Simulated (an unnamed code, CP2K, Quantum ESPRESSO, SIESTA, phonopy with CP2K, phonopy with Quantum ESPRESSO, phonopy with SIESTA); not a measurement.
# SiTe2 (P-6m2): modes at Γ in several programs

Is this structure of SiTe2 (P-6m2) stable at the zone centre, and do the programs agree?

Method: DFT LDA, scalar-relativistic, plane waves, PAW (first level), in the unnamed code.

## (1) The structure

The cell holds 3 atoms: 1 Si and 2 Te. Cell: a = 3.680 Å, b = 3.680 Å, c = 20.000 Å, α = 90.0°, β = 90.0°, γ = 120.0°. Vacuum lies along c.

## (2) A probe with smearing

A cheap run with smearing and empty bands tells whether the crystal has a gap, which sets the smearing width and the k meshes later on.

Contents of input.yaml:

```yaml
crystal:
  lattice:
    - [3.68, 0.0, 0.0]
    - [-1.84, 3.18697, 0.0]
    - [0.0, 0.0, 20.0]
  atoms:
    - { symbol: Si, position: [0.333333, 0.666667, 0.5] }
    - { symbol: Te, position: [0.666667, 0.333333, 0.59] }
    - { symbol: Te, position: [0.666667, 0.333333, 0.41] }
  periodic: [true, true, false]
kpoints:
  mp_grid: { grid: [6, 6, 1] }
hamiltonian:
  xc: lda
scf:
  occupations: { method: gaussian, width: 0.1 }
output:
  forces: true
  stress: true
  eigenvalues: true
```

Started as:

```console
$ dft run input.yaml --threads 2 --pin off --max-ram 5120MiB --backend cpu --events-out ev --progress --plain --runs-dir out
```

Numbers of over 12 decimals in the logs are rounded to 6 here.

Log:

```text
Warning: crystal.periodic: the lattice vector that does not repeat stood 0.000° off the slab's normal, 20.000 Å along it as the deck builds it. The run solves the slab on a vector along the normal, 31.000 Å long, with every atom where it was (on the deck's vector they left 16.40 Å outside them, and the widest stretch free of ions among them is 1.80 Å). A fractional position that the run reports is one of the run's ce [...]
Warning: the atoms were moved onto the symmetric positions of the space group found under crystal.symmetry.tolerance 1.0e-5 (fractional; no operation is sought that the atoms, as they stand in a round, miss by more than twice it, and no atom is moved by as much as it), and the run uses the moved positions. Before a round's move an operation carried an atom to 4.91e-6 Å from where it should land, the largest such dist [...]
[...]
E_core_change = 1.441653  (= ΣΔE_core)
  E_smearing   = -0.037772  (= −TS)
  E_closure    = -0.000000  (closes the sum)
  Σ components = -14261.919478   (vs F -14261.919478, Δ=0.00e0)
--- Forces (eV/Å), atoms counted from 1 ---
  atom   1  Si     0.00000000     0.00000000     0.00000000
  atom   2  Te    -0.00000000    -0.00000000     0.10878526
  atom   3  Te     0.00000000    -0.00000000    -0.10878526
  max |Σ_I F_I| component: 2.00e-16 eV/Å
--- 2D stress c σ (N/m, compression-positive) ---
       -2.936157       0.000000       0.000000
       -0.000000      -2.936157      -0.000000
        0.000000       0.000000       0.000000
  P = ½ c Tr σ = -2.9362 N/m
--- Band table (eV; the first three rows and the last of 7) ---
  k-point 0: bands = [... 14 lower, -5.4310, -5.4310, -4.2114, -4.0278, -4.0278, -2.2152, -2.2152, -1.2708]
  k-point 1: bands = [... 14 lower, -7.5429, -6.1217, -6.0074, -4.5245, -3.8340, -2.4005, -1.5249, -0.7546]
  k-point 2: bands = [... 14 lower, -8.9893, -7.0040, -6.3925, -5.3086, -5.2851, -2.9846, -1.7872, -1.1527]
  k-point 6: bands = [... 14 lower, -9.5980, -8.6467, -8.3153, -5.4217, -5.3785, -3.8683, -1.3086, 0.1683]
[key lines of the parts left out:]
SCF converged after 9 iterations
Free energy (F): -14261.919478 eV
Fermi energy:    -5.353390 eV
```

Wall time 3.2 s (2 threads of Arm Neoverse V1, shared host); peak memory 0.43 GiB.

Numbers from this step:

```yaml
gap_on_the_k_mesh: 0 eV
area_per_atom: 3.909 Å²
```

No gap opens on this mesh, so smearing is kept.

## (3) Relaxation

Harmonic phonons need atoms free of forces, and the cell at zero pressure is wanted, so the reference level first brings cell and atoms to rest.

input.yaml, the sections that differ from step 2:

```yaml
kpoints:
  mp_grid: { grid: [12, 12, 1] }
output:
  forces: true
  stress: true
  eigenvalues: true
  write_density: true
  write_potential: true
  elf: true
  volumetric_format: npy
relax:
  adjacent_minimum: "off"
  f_tol: 0.005
  max_steps: 80
  cell: { stress_2d_tol: 0.02 }
# crystal, hamiltonian, scf: as in step 2
```

Log:

```text
[...]
Crystal: 3 atoms, lattice volume = 363.570 Å³
Basis set: ecut = 420 eV, 7087 PW (Γ)
Bands: 22, of which v1, the nominal top of the filled ones, is band 18 counted from 1 (17 counted from 0)
Symmetry: 12 space group operations
[...]
k-points: 19 of 144 (time reversal used)
[...]
SCF iter   1: F=—  HF=-14262.004574 eV  |F-HF|=—  |Δ(HF+E_count)|=         —  Δρ=2.14e-3  dr2=1.43e-2  ethr=1.77e-3  ⟨swp⟩=13.7  Hψ=3174  notcnv=0
[...]
SCF iter   8: F=-14262.000680 eV  HF=-14262.000680 eV  |F-HF|=1.07e-9  |Δ(HF+E_count)|=   1.04e-8  Δρ=1.30e-6  dr2=1.06e-8  ethr=2.78e-10  ⟨swp⟩=19.7  Hψ=4335  notcnv=0
SCF 1 converged in 8 iterations: F = -14262.000680 eV  dr2 = 1.06e-8
[...]
relax step   1: F+E_penalty+E_count = -14262.00068034 eV  Δ(F+E_penalty+E_count) = +0.000e0 eV  max|allowed force component| = 5.141e-2 eV/Å  Δτ_max = 0.0000 Å  P = -3.107 N/m  Ω = 363.570 Å³  fix = [c, alpha, beta]  reactions: c -0.000 N/m  (8 SCF iters, dr2 threshold 1.00e-7 eV, accepted)
[...]
relax step   2: F+E_penalty+E_count = -14262.14117345 eV  Δ(F+E_penalty+E_count) = -1.405e-1 eV  max|allowed force component| = 1.283e-1 eV/Å  Δτ_max = 0.0919 Å  P = -1.109 N/m  Ω = 334.568 Å³  energy of the carried Pulay correction = +1.640e-3 eV  fix = [c, alpha, beta]  reactions: c -0.000 N/m  (6 SCF iters, dr2 threshold 3.00e-7 eV, accepted)
[...]
relax step   4: F+E_penalty+E_count = -14262.15013894 eV  Δ(F+E_penalty+E_count) = -3.647e-3 eV  max|allowed force component| = 7.492e-3 eV/Å  Δτ_max = 0.0089 Å  P = -0.030 N/m  Ω = 328.097 Å³  energy of the carried Pulay correction = +2.025e-3 eV  fix = [c, alpha, beta]  reactions: c -0.000 N/m  (5 SCF iters, dr2 threshold 3.00e-7 eV, accepted)
[...]
relax step   6: F+E_penalty+E_count = -14262.14849162 eV  Δ(F+E_penalty+E_count) = +1.664e-3 eV  max|allowed force component| = 1.531e-3 eV/Å  Δτ_max = 0.0000 Å  P = -0.009 N/m  Ω = 327.979 Å³  fix = [c, alpha, beta]  reactions: c -0.000 N/m  stress off target by 9.27e-3 N/m on what of the cell is left free  SCF on the basis re-selected at this cell (its energy is not comparable with the rows above)  (7 SCF iters)
basis re-selected at this cell: Δ(F+E_penalty+E_count) = +1.664e-3 eV, ΔP = -0.011 N/m vs the last step (what re-selecting the basis moved, of the pressure what is left beyond the Pulay correction that the steps carried, after the strain that the cell walked since its last selection, with what the two solves' SCF thresholds leave and, on support functions, any second-order correction that the steps lacked; it is no measure of the basis error at this ecutwfc). The dense FFT grid was sized anew with the basis: this SCF ran on 24×24×216 points, the steps before it on 25×25×216, so part of this shift can come from that change (see relax.cell in the input reference). [rest of the remark cut]
WARN: The output density's exchange-correlation potential varies sharply where the density is thin. Do not read a vacuum level from v_tot or v_xc, or from such a field of the output density. On a cell that repeats whose density bears no net charge and no dipole along the vacuum's axis use v_es (v_loc + v_h of the components); under efield.dipole_correction with no amplitude use v_es + v_field, which holds any externa [...]
SCF converged after 7 iterations
Free energy (F): -14262.148492 eV
[...]
Internal energy: -14262.134343 eV  (E = F + TS)
E sigma→0 (E₀):  -14262.141417 eV
Entropy (-TS):   -0.014149 eV (-4.716 meV/atom)
Fermi energy:    -5.017062 eV
[...]
--- Forces (eV/Å), atoms counted from 1 ---
  atom   1  Si     0.00000000    -0.00000000     0.00000000
  atom   2  Te     0.00000000     0.00000000     0.00153125
  atom   3  Te     0.00000000     0.00000000    -0.00153125
  max |Σ_I F_I| component: 3.62e-16 eV/Å
--- 2D stress c σ (N/m, compression-positive) ---
       -0.009266       0.000000       0.000000
        0.000000      -0.009266       0.000000
        0.000000       0.000000      -0.000000
  P = ½ c Tr σ = -0.0093 N/m
--- Band table (eV; the first three rows and the last of 19) ---
  k-point 0: bands = [... 14 lower, -4.2849, -4.2849, -3.7102, -3.0758, -3.0758, -1.2259, -1.2259, -0.8917]
  k-point 1: bands = [... 14 lower, -5.3923, -4.5634, -3.9135, -3.3385, -3.2696, -1.5784 (-1.5784°), -0.9763, -0.7061]
  k-point 2: bands = [... 14 lower, -7.0549, -5.4977, -5.1422, -3.7289, -3.3041, -2.1852, -0.5889, -0.4181]
  k-point 18: bands = [... 14 lower, -9.6820, -8.4851, -8.4637, -5.5312, -5.4273, -4.1542, -1.3738, 0.5021]
  ° read free of the cell's end (the report's vacuum.weakly_bound_levels)
--- Relaxed structure (5 steps of the walk, 5 accepted, 1 SCFs on fresh bases) ---
  F+E_penalty+E_count = -14262.14849162 eV   max|allowed force component| = 1.531e-3 eV/Å   (the final SCF, on the basis selected at the relaxed cell)
  cell:  # Å, volume = 327.9786 Å³
    - [3.495237, 0, 0]
    - [-1.747618, 3.026964, 0]
    - [0, 0, 31.0]
  atoms:
    - { symbol: Si, position: [0.333333, 0.666667, 0.322581] }
    - { symbol: Te, position: [0.666667, 0.333333, 0.383336] }
    - { symbol: Te, position: [0.666667, 0.333333, 0.261826] }
```

Elapsed: 52 s, on 2 threads; peak memory 0.54 GiB.

Step by step:

| step | energy less that of the first step (eV) | largest force component (eV/Å) | volume (Å³) |
| --- | --- | --- | --- |
| 1 | 0.0000 | 0.0514 | 363.57 |
| 2 | -0.1405 | 0.1283 | 334.57 |
| 3 | -0.1458 | 0.1039 | 324.00 |
| 4 | -0.1495 | 0.0075 | 328.10 |
| 5 | -0.1495 | 0.0013 | 327.98 |
| 6* | -0.1478 | 0.0015 | 327.98 |

Relaxation steps marked * repeat the geometry before them on a plane-wave basis chosen anew for their cell, so energy and pressure can jump there.

Forces are held to the 12 operations that the run works with; a distortion that breaks them can't arise in this run.

| cell as run | before | after | change |
| --- | --- | --- | --- |
| a (Å) | 3.680 | 3.495 | -5.0 % |
| b (Å) | 3.680 | 3.495 | -5.0 % |

The atoms that moved most (Å, along periodic axes as changes of fractional coordinates times the final cell, across vacuum about the mean position):

| atom | dx | dy | dz | length |
| --- | --- | --- | --- | --- |
| Te2 | 0.000 | 0.000 | 0.083 | 0.083 |
| Te3 | 0.000 | 0.000 | -0.083 | 0.083 |

The relaxed structure:

```xyz
3
Lattice="3.4952 0.0000 0.0000 -1.7476 3.0270 0.0000 0.0000 0.0000 31.0000" Properties=species:S:1:pos:R:3
Si    0.0000    2.0180   10.0000
Te    1.7476    1.0090   11.8834
Te    1.7476    1.0090    8.1166
```

Numbers from this step:

```
area per atom : 3.527 Å²
```

## (4) Tight relaxation

Linear response wants forces and stress near zero, so the relaxation is tightened. Mesh or smearing change with it, which can move the cell a little.

input.yaml, the sections that differ from step 3:

```yaml
crystal:
  lattice:
    - [3.4952368538, 0.0, 0.0]
    - [-1.7476184269, 3.0269639076, 0.0]
    - [0.0, 0.0, 31.0]
  atoms:
    - { symbol: Si, position: [0.3333333333, 0.6666666667, 0.3225806452] }
    - { symbol: Te, position: [0.6666666667, 0.3333333333, 0.383335505] }
    - { symbol: Te, position: [0.6666666667, 0.3333333333, 0.2618257853] }
  periodic: [true, true, false]
scf:
  occupations: { method: methfessel_paxton, width: 0.15 }
relax:
  adjacent_minimum: "off"
  f_tol: 0.001
  max_steps: 60
  cell: { stress_2d_tol: 0.002 }
# kpoints, hamiltonian, output: as in step 3
```

Log:

```text
[...]
Crystal: 3 atoms, lattice volume = 327.979 Å³
Basis set: ecut = 420 eV, 6373 PW (Γ)
Bands: 22, of which v1, the nominal top of the filled ones, is band 18 counted from 1 (17 counted from 0)
Symmetry: 12 space group operations
[...]
k-points: 19 of 144 (time reversal used)
[...]
SCF iter   1: F=—  HF=-14262.147358 eV  |F-HF|=—  |Δ(HF+E_count)|=         —  Δρ=2.31e-3  dr2=1.11e-2  ethr=1.77e-3  ⟨swp⟩=13.3  Hψ=3232  notcnv=0
[...]
SCF iter   6: F=-14262.143700 eV  HF=-14262.143700 eV  |F-HF|=3.19e-8  |Δ(HF+E_count)|=   7.64e-8  S|Δr|=    0.00e0  Δρ=4.55e-6  dr2=7.72e-8  ethr=2.78e-10  ⟨swp⟩=19.1  Hψ=5292  notcnv=0
SCF 1 converged in 6 iterations: F = -14262.143700 eV  dr2 = 7.72e-8
[...]
relax step   1: F+E_penalty+E_count = -14262.14369991 eV  Δ(F+E_penalty+E_count) = +0.000e0 eV  max|allowed force component| = 3.058e-3 eV/Å  Δτ_max = 0.0000 Å  P = -0.007 N/m  Ω = 327.979 Å³  fix = [c, alpha, beta]  reactions: c -0.000 N/m  (6 SCF iters, dr2 threshold 1.00e-7 eV, accepted)
[...]
relax step   2: F+E_penalty+E_count = -14262.14370002 eV  Δ(F+E_penalty+E_count) = -1.083e-7 eV  max|allowed force component| = 2.660e-3 eV/Å  Δτ_max = 0.0009 Å  P = +0.002 N/m  Ω = 327.982 Å³  energy of the carried Pulay correction = -2.130e-7 eV  fix = [c, alpha, beta]  reactions: c +0.000 N/m  (6 SCF iters, dr2 threshold 5.84e-10 eV, accepted)
[...]
relax step   4: F+E_penalty+E_count = -14262.14370220 eV  Δ(F+E_penalty+E_count) = -3.638e-11 eV  max|allowed force component| = 5.499e-6 eV/Å  Δτ_max = 0.0000 Å  P = -0.000 N/m  Ω = 327.965 Å³  fix = [c, alpha, beta]  reactions: c -0.000 N/m  stress off target by 1.64e-4 N/m on what of the cell is left free  SCF on the basis re-selected at this cell (its energy is not comparable with the rows above)  (7 SCF iters)
basis re-selected at this cell: Δ(F+E_penalty+E_count) = -3.638e-11 eV, ΔP = +0.000 N/m vs the last step (what re-selecting the basis moved, of the pressure what is left beyond the Pulay correction that the steps carried, after the strain that the cell walked since its last selection, with what the two solves' SCF thresholds leave and, on support functions, any second-order correction that the steps lacked; it is no  [...]
[...]
SCF converged after 7 iterations
Stability not checked: this state was not tested for a lower state beside it, because cold or Methfessel-Paxton smearing, or corrected tetrahedra, fill the levels in a way that the test cannot read (fill_not_monotonic; see scf.lower_state_search)
Free energy (F): -14262.143702 eV
[...]
Internal energy: -14262.136592 eV  (E = F + TS)
E sigma→0 (E₀):  -14262.141925 eV
Entropy (-TS):   -0.007110 eV (-2.370 meV/atom)
Fermi energy:    -5.021514 eV
[...]
--- 2D stress c σ (N/m, compression-positive) ---
       -0.000164      -0.000000      -0.000000
        0.000000      -0.000164      -0.000000
       -0.000000      -0.000000      -0.000000
  P = ½ c Tr σ = -0.0002 N/m
--- Band table (eV; the first three rows and the last of 19) ---
  k-point 0: bands = [... 14 lower, -4.2858, -4.2858, -3.7078, -3.0768, -3.0768, -1.2247, -1.2247, -0.8911]
  k-point 1: bands = [... 14 lower, -5.3929, -4.5643, -3.9145, -3.3365, -3.2707, -1.5773 (-1.5773°), -0.9750, -0.7056]
  k-point 2: bands = [... 14 lower, -7.0558, -5.4987, -5.1430, -3.7300, -3.3023, -2.1837, -0.5871, -0.4175]
  k-point 18: bands = [... 14 lower, -9.6834, -8.4865, -8.4635, -5.5299, -5.4268, -4.1525, -1.3720, 0.5060]
  ° read free of the cell's end (the report's vacuum.weakly_bound_levels)
--- Relaxed structure (3 steps of the walk, 3 accepted, 1 SCFs on fresh bases) ---
[...]
cell:  # Å, volume = 327.9646 Å³
    - [3.495162, 0, 0]
    - [-1.747581, 3.026899, 0]
    - [0, 0, 31.0]
  atoms:
    - { symbol: Si, position: [0.333333, 0.666667, 0.322581] }
    - { symbol: Te, position: [0.666667, 0.333333, 0.383322] }
    - { symbol: Te, position: [0.666667, 0.333333, 0.261840] }
```

Wall time 32 s (2 threads); peak memory 0.51 GiB; 63 s of CPU time.

Little changed from the start: no atom moved by 0.005 Å and no cell edge by 0.1 %.

## (5) Linear response in the unnamed code

Linear response needs no supercell and no finite shift, so it serves as the reference.

Contents of input.yaml:

```yaml
crystal:
  lattice:
    - [3.4951620358, 0.0, 0.0]
    - [-1.7475810179, 3.0268991134, 0.0]
    - [0.0, 0.0, 31.0]
  atoms:
    - { symbol: Si, position: [0.3333333333, 0.6666666667, 0.3225806452] }
    - { symbol: Te, position: [0.6666666667, 0.3333333333, 0.3833216943] }
    - { symbol: Te, position: [0.6666666667, 0.3333333333, 0.261839596] }
  periodic: [true, true, false]
kpoints:
  mp_grid: { grid: [12, 12, 1] }
hamiltonian:
  xc: lda
scf:
  occupations: { method: fermi_dirac, width: 0.1 }
output:
  eigenvalues: true
phonons:
  method: dfpt
```

Log:

```text
Warning: crystal.symmetry: narrowed to the stabiliser of the run's FFT grids — unitary ops 12 → 6. A phonons.method: dfpt run fills in the rows of the dynamical matrix that it does not solve by its symmetry operations, which is exact only for operations that map its FFT grids onto themselves: filled in by any other, the frequencies could depend on the order in which like atoms are typed, or, by more than the grids' own error, on where the crystal sits among the grids' points. Excluded: 6 operations. The run can therefore solve more perturbations, solve them on more k-points, or both, and cost more. [rest of the remark cut]
[...]
Crystal: 3 atoms, lattice volume = 327.965 Å³
Basis set: ecut = 420 eV, 6373 PW (Γ), exchange–correlation on 48×48×432 points (8 copies of the dense FFT grid, shifted against one another)
Bands: 22, of which v1, the nominal top of the filled ones, is band 18 counted from 1 (17 counted from 0)
Symmetry: 12 space group operations
k-points: 43 of 144 (irreducible under 2 space group operations, time reversal used)
[...]
SCF iter   1: F=—  HF=-14262.178529 eV  |F-HF|=—  |Δ(HF+E_count)|=         —  Δρ=2.24e-3  dr2=8.96e-3  ethr=1.77e-3  ⟨swp⟩=13.9  Hψ=7522  notcnv=0
[...]
SCF iter   9: F=-14262.175323 eV  HF=-14262.175323 eV  |F-HF|=0.00e0  |Δ(HF+E_count)|=   1.07e-9  Δρ=1.27e-8  dr2=3.65e-13  ethr=1.00e-12  ⟨swp⟩=13.2  Hψ=6868  notcnv=0
SCF 1 converged in 9 iterations: F = -14262.175323 eV  dr2 = 3.65e-13
[...]
DFPT response loops at Γ: preconditioner auto → none (partly filled bands, converged f_vac=0.737); β = 0.50; Broyden in place of MSR1
SCF converged after 9 iterations
Free energy (F): -14262.175323 eV
[...]
Internal energy: -14262.120195 eV  (E = F + TS)
E sigma→0 (E₀):  -14262.147759 eV
Entropy (-TS):   -0.055128 eV (-18.376 meV/atom)
Fermi energy:    -4.984625 eV
[...]
--- Band table (eV; the first three rows and the last of 43) ---
  k-point 0: bands = [... 14 lower, -4.2853, -4.2853, -3.7090, -3.0689, -3.0689, -1.2309, -1.2309, -0.8923]
  k-point 1: bands = [... 14 lower, -5.3934, -4.5641, -3.9073, -3.3366, -3.2629, -1.5821 (-1.5821°), -0.9807, -0.7065]
  k-point 2: bands = [... 14 lower, -7.0563, -5.4920, -5.1433, -3.7223, -3.3025, -2.1875, -0.5920, -0.4181]
  k-point 42: bands = [... 14 lower, -9.1296, -8.9509, -7.3846, -5.9033, -5.0790, -3.2013, -0.9868, -0.3473]
  ° read free of the cell's end (the report's vacuum.weakly_bound_levels)
--- Phonons (Γ-DFPT): 6 representative perturbations + reference, on 43 of 144 k-points (Σ response iterations 22) ---
  ASR residual: 4.355e-5 → 0.000e0 eV/Å²; symmetrization residual: 1.151e-5 eV/Å²
  The last average, over the group as it would stand without the narrowing to the FFT grids, took up to 4.084e-7 eV/Å² of the zone centre's force constants
  ASR residual per site (eV/Å²): 1.59e-5 4.36e-5 4.29e-5
  Γ frequencies (cm⁻¹): 0.00 0.00 0.00 58.58 58.58 125.23 170.48 170.48 183.74
  non-analytic LO–TO correction: not included (Born effective charges unavailable; polar crystals: no LO–TO splitting at Γ)
```

Wall time 1.8 min (2 threads); peak memory 1.3 GiB; 3.5 min of CPU time.

Worked out from the results:

* sum-rule residual before enforcement: 4.36e-5 eV/Å²
* highest optical zone-centre mode (no LO-TO term): 183.7 cm⁻¹
* lowest optical zone-centre mode: 58.58 cm⁻¹

No LO-TO term; unit eigenvectors of the mass-weighted matrix. The modes at Γ (shares of kinetic energy by element, %):

| mode | frequency (cm⁻¹) | Si % | Te % |
| --- | --- | --- | --- |
| 1 | 0.0 | 10 | 90 |
| 2 | 0.0 | 10 | 90 |
| 3 | 0.0 | 10 | 90 |
| 4 | 58.6 | 0 | 100 |
| 5 | 58.6 | 0 | 100 |
| 6 | 125.2 | 0 | 100 |
| 7 | 170.5 | 90 | 10 |
| 8 | 170.5 | 90 | 10 |
| 9 | 183.7 | 90 | 10 |

Displacements in mode 4 (58.6 cm⁻¹), the largest set to 1:
```
Si1  0.00  0.00  0.00
Te2 -0.40  1.00  0.00
Te3  0.40 -1.00  0.00
```

Displacements in mode 7 (170.5 cm⁻¹), the largest set to 1:
```
Si1  0.00  1.00  0.00
Te2  0.00 -0.11  0.00
Te3  0.00 -0.11  0.00
```

The lowest optical mode at Γ lies at 59 cm⁻¹.

[end of part 1 of 3]

[Host names and launcher messages were left out of these logs when they were recorded.]

[Logs are printed without paths, hosts, clocks, repeated set-up lines and the standing remarks that a program may print on its own settings, such as how far it seeks lower states.]

[Hosts, paths, dates, database ids (printed as entryN), source tags and the programs' standing remarks are cut or masked in the printed files.]

[This study's Quantum ESPRESSO runs used version 7.5.]
